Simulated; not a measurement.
# Simulated STM of Co monolayer on Ir(111), started ferromagnetic

What would an STM show on Co monolayer on Ir(111), started ferromagnetic at several biases?

Program: an electronic-structure code. Level of theory: plane-wave DFT, PBE, built-in PAW, in the first sound run; inputs show where later runs differ. Results are calculated unless marked as measured.

Most raw output is cut from this account.

## (1) Starting point

The cell holds 10 atoms: 8 Ir and 2 Co. Its edges and angles: a = 5.431 Å, b = 2.715 Å, c = 25.727 Å, α = 90.0°, β = 90.0°, γ = 60.0°. Vacuum lies along c.

## (2) Relaxing the slab

The structure is relaxed first, because levels and dipoles at a surface follow the positions of the outer atoms.

Contents of input.yaml:

```yaml
crystal:
  lattice:
    - [5.4305800795, 0.0, 0.0]
    - [1.3576450199, 2.3515101531, 0.0]
    - [0.0, 0.0, 25.7265878986]
  atoms:
    - { symbol: Ir, position: [0.33333333, 0.66666667, 0.3303974874] }
    - { symbol: Ir, position: [0.83333333, 0.66666667, 0.3303974874] }
    - { symbol: Ir, position: [0.0, 0.0, 0.4165738992] }
    - { symbol: Ir, position: [0.5, 0.0, 0.4165738992] }
    - { symbol: Ir, position: [0.16666667, 0.33333333, 0.502750311] }
    - { symbol: Ir, position: [0.66666667, 0.33333333, 0.502750311] }
    - { symbol: Ir, position: [0.33333333, 0.66666667, 0.5889267228] }
    - { symbol: Ir, position: [0.83333333, 0.66666667, 0.5889267228] }
    - { symbol: Co, position: [0.0, 0.0, 0.6696025126], spin: 3.0 }
    - { symbol: Co, position: [0.5, 0.0, 0.6696025126], spin: 3.0 }
magnetization:
  spin_polarized: true
kpoints:
  mp_grid: { grid: [6, 12, 1] }
hamiltonian:
  xc: pbe
scf:
  occupations: { method: fermi_dirac, width: 0.1 }
  convergence: { dr2_threshold: 1.0e-08 }
efield:
  axis: 3
  dipole_correction: true
  ramp_position: 0.97
  ramp_width: 0.06
relax:
  f_tol: 0.015
  max_steps: 90
  constraints: [{ sites: [0, 1, 2, 3] }]
output:
  write_potential: true
  write_density: true
  volumetric_format: npy
```

Command:

```bash
$ dft run input.yaml --threads 4 --pin off --max-ram 6144MiB --backend cpu --events-out ev --progress --plain --runs-dir out
```

Run time: 4.3 min. Hardware: 4 threads of Arm Neoverse V2, shared host; peak memory 1.8 GiB.

Relaxation path:

```csv
step,energy less that of the first step (eV),largest force component (eV/Å)
1,0.0000,0.7228
2,-0.0111,0.2622
3,-0.0363,0.0923
4,-0.0379,0.0030
```

Forces are held to the 4 operations that the run works with; a distortion that breaks them can't arise in this run.

The atoms that moved most (Å):

```csv
atom,dx,dy,dz,length
Ir7,0.000,0.000,0.061,0.061
Ir8,0.000,0.000,0.061,0.061
Co10,0.000,0.000,0.011,0.011
Co9,0.000,0.000,0.011,0.011
Ir5,0.000,0.000,0.009,0.009
Ir6,0.000,0.000,0.009,0.009
```

This step gave:

```yaml
energy_at_zero_smearing: -105730.7928 eV
total_moment: 3.800 μB
work_function_upper_face: 4.775 eV
work_function_lower_face: 5.498 eV
dipole_along_the_normal: 0.05104 e·Å
step_between_the_vacuum_levels: -0.7232 eV
```

Site moment by atom:

```csv
atom,site moment (μB)
Ir1,-0.01
Ir2,-0.01
Ir3,-0.03
Ir4,-0.03
Ir5,-0.09
Ir6,-0.09
Ir7,0.22
Ir8,0.22
Co9,1.86
Co10,1.86
```

The relaxation took 4 steps and lowered the energy by 0.038 eV; the largest force on the free atoms ends at 0.0030 eV/Å.

The work function of the upper face is 4.78 eV.

## (3) Band densities for the images

This step: plane-wave DFT, PBE, built-in PAW; Tersoff-Hamann images.

In the Tersoff-Hamann model the current follows the density of the states between the Fermi level and the bias, at the tip's place. That density is a faint tail, so the mesh is dense, empty bands are added and converged tightly, and narrow windows give the spectrum.

Contents of input.yaml:

```yaml
crystal:
  lattice:
    - [5.4305800795, 0.0, 0.0]
    - [1.3576450199, 2.3515101531, 0.0]
    - [0.0, 0.0, 25.7265878986]
  atoms:
    - { symbol: Ir, position: [0.33333333, 0.66666667, 0.3303974874] }
    - { symbol: Ir, position: [0.83333333, 0.66666667, 0.3303974874] }
    - { symbol: Ir, position: [0.0, 0.0, 0.4165738992] }
    - { symbol: Ir, position: [0.5, 0.0, 0.4165738992] }
    - { symbol: Ir, position: [0.1666666638, 0.3333333362, 0.5030914125] }
    - { symbol: Ir, position: [0.6666666638, 0.3333333362, 0.5030914125] }
    - { symbol: Ir, position: [0.3333333393, 0.6666666607, 0.5912874553] }
    - { symbol: Ir, position: [0.8333333393, 0.6666666607, 0.5912874553] }
    - { symbol: Co, position: [1.02e-08, -1.02e-08, 0.6700324483], spin: 3.0 }
    - { symbol: Co, position: [0.5000000102, -1.02e-08, 0.6700324483], spin: 3.0 }
magnetization:
  spin_polarized: true
kpoints:
  mp_grid: { grid: [12, 24, 1] }
hamiltonian:
  xc: pbe
scf:
  occupations: { method: fermi_dirac, width: 0.05 }
  convergence: { dr2_threshold: 1.0e-09 }
  n_extra_bands: 22
efield:
  axis: 3
  dipole_correction: true
  ramp_position: 0.97
  ramp_width: 0.06
output:
  band_densities:
    - { e_range: [-0.05, 0] }
    - { e_range: [-0.4, 0] }
    - { e_range: [-1.2, 0] }
    - { e_range: [0, 0.05] }
    - { e_range: [0, 0.4] }
    - { e_range: [0, 1.2] }
    - { e_range: [-2.0, -1.8] }
    - { e_range: [-1.8, -1.6] }
    - { e_range: [-1.6, -1.4] }
    - { e_range: [-1.4, -1.2] }
    - { e_range: [-1.2, -1.0] }
    - { e_range: [-1.0, -0.8] }
    - { e_range: [-0.8, -0.6] }
    - { e_range: [-0.6, -0.4] }
    - { e_range: [-0.4, -0.2] }
    - { e_range: [-0.2, 0.0] }
    - { e_range: [0.0, 0.2] }
    - { e_range: [0.2, 0.4] }
    - { e_range: [0.4, 0.6] }
    - { e_range: [0.6, 0.8] }
    - { e_range: [0.8, 1.0] }
    - { e_range: [1.0, 1.2] }
    - { e_range: [1.2, 1.4] }
    - { e_range: [1.4, 1.6] }
    - { e_range: [1.6, 1.8] }
    - { e_range: [1.8, 2.0] }
  band_residual_tolerance: 0.0001
  dos: { projected: true, e_range: [-5, 4] }
  write_potential: true
  write_density: true
  volumetric_format: npy
```

Elapsed: 7 min, on 4 threads; peak memory 5.4 GiB.

This step gave:

* energy at zero smearing: -105730.7814 eV
* total moment: 3.786 μB
* work function, upper face: 4.757 eV
* work function, lower face: 5.494 eV
* dipole along the normal: 0.05200 e·Å
* decay constant at -0.05 V: 1.097 Å⁻¹
* decay constant at -0.4 V: 1.116 Å⁻¹
* decay constant at -1.2 V: 1.175 Å⁻¹
* decay constant at +0.05 V: 1.128 Å⁻¹
* decay constant at +0.4 V: 1.106 Å⁻¹
* decay constant at +1.2 V: 1.079 Å⁻¹
* step between the vacuum levels: -0.7369 eV

Tip height over the top atom over a1 and a2. Constant current at the density 3.804e-05 e/Å^3, sample bias +0.05 V.

Values in Å, 12 rows by 16 columns, each cell a mean:
```
3.016 3.014 3.007 2.998 2.993 2.996 3.004 3.012 3.016 3.014 3.007 2.998 2.993 2.996 3.004 3.012
3.013 3.013 3.007 2.999 2.992 2.993 2.999 3.007 3.013 3.013 3.007 2.999 2.992 2.993 2.999 3.007
3.008 3.010 3.006 2.999 2.991 2.990 2.994 3.001 3.008 3.010 3.006 2.999 2.991 2.990 2.994 3.001
3.002 3.005 3.003 2.998 2.991 2.988 2.990 2.995 3.002 3.005 3.003 2.998 2.991 2.988 2.990 2.995
2.997 2.999 2.999 2.997 2.992 2.989 2.989 2.992 2.997 2.999 2.999 2.997 2.992 2.989 2.989 2.992
2.994 2.995 2.996 2.995 2.993 2.992 2.991 2.992 2.994 2.995 2.996 2.995 2.993 2.992 2.991 2.992
2.995 2.994 2.993 2.993 2.994 2.995 2.996 2.995 2.995 2.994 2.993 2.993 2.994 2.995 2.996 2.995
2.999 2.995 2.993 2.992 2.995 2.999 3.001 3.001 2.999 2.995 2.993 2.992 2.995 2.999 3.001 3.001
3.004 2.999 2.994 2.992 2.996 3.001 3.006 3.007 3.004 2.999 2.994 2.992 2.996 3.001 3.006 3.007
3.010 3.005 2.998 2.994 2.996 3.002 3.009 3.012 3.010 3.005 2.998 2.994 2.996 3.002 3.009 3.012
3.015 3.009 3.002 2.995 2.995 3.002 3.009 3.015 3.015 3.009 3.002 2.995 2.995 3.002 3.009 3.015
3.017 3.013 3.005 2.997 2.994 2.999 3.008 3.015 3.017 3.013 3.005 2.997 2.994 2.999 3.008 3.015
```
Columns: a1 from 0 to 0.95; rows upwards: a2 from 0 to 0.95.

Tip height over the top atom over a1 and a2. Constant current at the density 2.498e-04 e/Å^3, sample bias +0.4 V, tip polarisation 0.4 along the up spin.

Ten even steps from '0' (2.984 Å) to '9' (3.022 Å):
```
99753124689975312468
99753113579975311357
88753112468875311246
78753101357875310135
67653100246765310024
56653100135665310013
35543100023554310002
23432100012343210001
23332110012333211001
22222211112222221111
22222222222222222222
22222223332222222333
33222234443322223444
53222235555322223555
65322245666532224566
76422246777642224677
87532246788753224678
98632236899863223689
98642235799864223579
99752225799975222579
```
Columns: a1 from 0 to 0.95; rows upwards: a2 from 0 to 0.95.

Tip height over the top atom over a1 and a2. Constant current at the density 7.993e-04 e/Å^3, sample bias +1.2 V, tip polarisation 0.4 along the up spin.

Ten even steps from '_' (2.982 Å) to '@' (3.031 Å):
```
@@@@##++::....--**%%@@@@##++::....--**%%
@@@@##++::....::++##@@@@##++::....::++##
%%%%##++--..__::==**%%%%##++--..__::==**
######++--..__..--++######++--..__..--++
++****++--..____::==++****++--..____::==
==++++==::..____..::==++++==::..____..::
--====--::..______..--====--::..______..
::------::..______..::------::..______..
..::::::....______....::::::....______..
........................................
......__......::::........__......::::..
::..______..::::--::::..______..::::--::
--::..____..::--====--::..____..::--====
==--..____..--==++++==--..____..--==++++
++==::____..--++****++==::____..--++****
##++--..__..--++######++--..__..--++####
%%**==::....--++##%%%%**==::....--++##%%
@@##++--....--++##@@@@##++--....--++##@@
@@%%**--....::++##@@@@%%**--....::++##@@
@@@@##==::..::==##@@@@@@##==::..::==##@@
```
Columns: a1 from 0 to 0.95; rows upwards: a2 from 0 to 0.95.

Tip height over the top atom over a1 and a2. Constant current at the density 2.651e-04 e/Å^3, sample bias -0.4 V.

Ten even steps from '0' (2.995 Å) to '9' (3.008 Å):
```
99753223689975322368
99763223679976322367
88763213468876321346
67663212366766321236
66653211346665321134
45543211234554321123
33433211123343321112
23332211122333221112
22222211112222221111
11001122221100112222
21000123322100012332
21000123332100012333
32000133443200013344
43000034664300003466
63200035666320003566
65300035676530003567
86420135788642013578
97531135799753113579
98632135799863213579
99642124699964212469
```
Columns: a1 from 0 to 0.95; rows upwards: a2 from 0 to 0.95.

Density over a1 and a2. Constant height 5 Å over the top atom, sample bias +0.4 V, tip polarisation 0.4 along the up spin.

Ten even steps from '_' (3.00 × 1e-6 e/Å³) to '@' (3.01 × 1e-6 e/Å³):
```
##@@@@@@++++++##@@@@##@@@@@@++++++##@@@@
@@@@@@@@++----++@@@@@@@@@@@@++----++@@@@
@@@@@@@@++::::--**@@@@@@@@@@++::::--**@@
@@@@@@@@++::..::++@@@@@@@@@@++::..::++@@
@@@@@@@@++::____--##@@@@@@@@++::____--##
@@@@@@@@++::____::++@@@@@@@@++::____::++
##@@@@@@++::____..++##@@@@@@++::____..++
**##@@##**--..__..--**##@@##**--..__..--
++********++::__..--++********++::__..--
++++++++++++--::::--++++++++++++--::::--
++++++++++++++----++++++++++++++++----++
**++++--++++**++++++**++++--++++**++++++
##**++----++####**####**++----++####**##
@@##++----++##@@@@@@@@##++----++##@@@@@@
@@@@**++--++##@@@@@@@@@@**++--++##@@@@@@
@@@@@@++++++##@@@@@@@@@@@@++++++##@@@@@@
@@@@@@**++++##@@@@@@@@@@@@**++++##@@@@@@
@@@@@@##++++##@@@@@@@@@@@@##++++##@@@@@@
##@@@@@@**++##@@@@@@##@@@@@@**++##@@@@@@
##@@@@@@**++**@@@@@@##@@@@@@**++**@@@@@@
```
Columns: a1 from 0 to 0.95; rows upwards: a2 from 0 to 0.95.

Local density of states 4 A over the top atom against energy, zero at the Fermi level; values in e/(Å³ eV):

```csv
energy (eV),mean over the cell,over the first top atom,over the second top atom,over Co (atom 9),over Ir (atom 7)
-1.90,8.7e-6,8.6e-6,8.6e-6,8.6e-6,8.8e-6
-1.70,1.1e-5,1.1e-5,1.1e-5,1.1e-5,1.1e-5
-1.50,1.4e-5,1.3e-5,1.3e-5,1.3e-5,1.4e-5
-1.30,2.0e-5,2.0e-5,2.0e-5,2.0e-5,2.0e-5
-1.10,1.1e-5,1.1e-5,1.1e-5,1.1e-5,1.2e-5
-0.90,2.7e-5,2.6e-5,2.6e-5,2.6e-5,2.8e-5
-0.70,3.6e-5,3.5e-5,3.5e-5,3.5e-5,3.6e-5
-0.50,5.2e-5,5.2e-5,5.2e-5,5.2e-5,5.2e-5
-0.30,8.6e-5,8.6e-5,8.6e-5,8.6e-5,8.6e-5
-0.10,6.4e-5,6.4e-5,6.4e-5,6.4e-5,6.4e-5
-0.03,4.7e-5,4.7e-5,4.7e-5,4.7e-5,4.7e-5
0.03,8.3e-5,8.4e-5,8.4e-5,8.4e-5,8.3e-5
0.10,1.1e-4,1.1e-4,1.1e-4,1.1e-4,1.1e-4
0.30,5.6e-5,5.8e-5,5.8e-5,5.8e-5,5.6e-5
0.50,8.6e-5,8.8e-5,8.8e-5,8.8e-5,8.6e-5
0.70,7.0e-5,7.2e-5,7.2e-5,7.2e-5,6.9e-5
0.90,8.2e-5,8.4e-5,8.4e-5,8.4e-5,8.0e-5
1.10,1.1e-4,1.1e-4,1.1e-4,1.1e-4,1.0e-4
1.30,5.4e-5,5.4e-5,5.4e-5,5.4e-5,5.4e-5
1.50,1.4e-4,1.4e-4,1.4e-4,1.4e-4,1.4e-4
1.70,8.1e-5,8.2e-5,8.2e-5,8.2e-5,8.1e-5
1.90,2.0e-4,2.0e-4,2.0e-4,2.0e-4,1.9e-4
```

Table of spin polarisation of the vacuum states at 4 A by energy, zero at the Fermi level:

```csv
energy (eV),mean over the cell,over the first top atom,over the second top atom,over Co (atom 9),over Ir (atom 7)
-1.90,0.481,0.489,0.489,0.489,0.478
-1.70,0.0483,0.0862,0.0862,0.0862,0.0259
-1.50,-0.00330,0.0343,0.0343,0.0343,-0.0139
-1.30,-0.0380,0.00891,0.00891,0.00891,-0.0571
-1.10,0.553,0.635,0.635,0.635,0.519
-0.90,0.296,0.366,0.366,0.366,0.252
-0.70,0.591,0.652,0.652,0.652,0.559
-0.50,-0.388,-0.373,-0.373,-0.373,-0.398
-0.30,-0.336,-0.330,-0.330,-0.330,-0.340
-0.10,0.103,0.108,0.108,0.108,0.0990
-0.03,-0.973,-0.977,-0.977,-0.977,-0.973
0.03,-0.703,-0.703,-0.703,-0.703,-0.704
0.10,-0.513,-0.513,-0.513,-0.513,-0.513
0.30,-0.0747,-0.0842,-0.0842,-0.0842,-0.0675
0.50,0.0128,0.00336,0.00336,0.00336,0.0183
0.70,-0.378,-0.392,-0.392,-0.392,-0.370
0.90,0.367,0.336,0.336,0.336,0.384
1.10,-0.0872,-0.0850,-0.0850,-0.0850,-0.0883
1.30,0.440,0.440,0.440,0.440,0.442
1.50,-0.0912,-0.0875,-0.0875,-0.0875,-0.0934
1.70,0.0862,0.0921,0.0921,0.0921,0.0821
1.90,0.0284,0.0309,0.0309,0.0309,0.0265
```

States from -1.2 to 0 eV. The planar mean of the window's density by height over the top atom:

```csv
height over the top atom (Å),planar mean of the window's density (e/Å³)
1.50,0.0159
1.75,0.00934
2.00,0.00538
2.25,0.00308
2.50,0.00175
2.75,9.9e-4
3.00,5.6e-4
3.25,3.2e-4
3.50,1.8e-4
3.75,9.9e-5
4.00,5.5e-5
4.25,3.1e-5
4.50,1.7e-5
4.75,9.3e-6
5.00,5.1e-6
5.25,2.8e-6
5.50,1.5e-6
5.75,8.5e-7
6.00,4.6e-7
6.25,2.5e-7
6.50,1.4e-7
6.75,7.7e-8
```

Projected DOS per atom over height of the atomic layer and energy from the Fermi level. Layers: Ir2 Ir2 Ir2 Ir2 Co2 from below.

Ten even steps from '_' (0.12 states/eV) to '@' (2.96 states/eV), each cell a mean:
```
__________
__________
__________
__________
__________
..________
....::....
--======**
====----++
==--::--++
--::::::==
==--::--%%
==----==%%
==::----%%
==::--::**
==::::--@@
**::----%%
**==++----
==++====..
====++==::
::----==..
------==..
```
Columns: height of the atomic layer (Å) from 8.5 to 17.2 (not evenly spaced); rows upwards: energy from the Fermi level (eV) from -4.97 to 3.92.

Spin density in the ca plane at fractional y = 0.000, with atoms of Ir and Co within 0.2 Å of it.

Ten even steps from '0' (0.0 e/Å³) to '9' (5.4 e/Å³), each cell a mean:
```
00000000000000000000000035100000000000000000
00000000000000000000000000000000000000000000
00000000000000000000000000000000000000000000
00000000000000000000000000000000000000000000
00000000000000000000000000000000000000000000
00000000000000000000000011000000000000000000
00000000000000000000000169200000000000000000
00000000000000000000000035100000000000000000
00000000000000000000000000000000000000000000
00000000000000000000000000000000000000000000
00000000000000000000000000000000000000000000
00000000000000000000000000000000000000000000
00000000000000000000000011000000000000000000
00000000000000000000000169200000000000000000
```
Columns run along c (16.0 Å, from fractional 0.32 to 0.94 of the cell), rows up along a (5.4 Å). Atoms in or near the plane, at fractional coordinates: Ir at (0.42, 0.00), Ir at (0.42, 0.50), Co at (0.67, 0.00), Co at (0.67, 0.50).

Band density in the ca plane at fractional y = 0.000, with atoms of Ir and Co within 0.2 Å of it.

Values in units of 1e-2 Å⁻³, 8 rows by 16 columns, each cell a mean:
```
0.1 0.2 0.9 0.4 0.1 0.1 0.1 0.1 1.2 4.0 0.1 0.0 0.0 0.0 0.0 0.0
0.3 0.1 0.2 0.1 0.3 0.2 0.2 0.3 0.1 0.2 0.0 0.0 0.0 0.0 0.0 0.0
0.2 0.1 0.3 0.1 0.2 0.1 0.2 0.2 0.2 0.4 0.1 0.0 0.0 0.0 0.0 0.0
0.0 0.2 1.0 0.5 0.0 0.0 0.0 0.0 1.9 7.5 0.1 0.0 0.0 0.0 0.0 0.0
0.1 0.2 0.9 0.4 0.1 0.1 0.1 0.1 1.2 4.0 0.1 0.0 0.0 0.0 0.0 0.0
0.3 0.1 0.2 0.1 0.3 0.2 0.2 0.3 0.1 0.2 0.0 0.0 0.0 0.0 0.0 0.0
0.2 0.1 0.3 0.1 0.2 0.1 0.2 0.2 0.2 0.4 0.1 0.0 0.0 0.0 0.0 0.0
0.0 0.2 1.0 0.5 0.0 0.0 0.0 0.0 1.9 7.5 0.1 0.0 0.0 0.0 0.0 0.0
```
Columns run along c (16.0 Å, from fractional 0.32 to 0.94 of the cell), rows up along a (5.4 Å). Atoms in or near the plane, at fractional coordinates: Ir at (0.42, 0.00), Ir at (0.42, 0.50), Co at (0.67, 0.00), Co at (0.67, 0.50).

[end of part 1 of 2]

[Logs are printed without paths, hosts, clocks, repeated set-up lines and the standing remarks that a program may print on its own settings, such as how far it seeks lower states.]

[Hosts, paths, dates, database ids (printed as entryN), source tags and the programs' standing remarks are cut or masked in the printed files.]
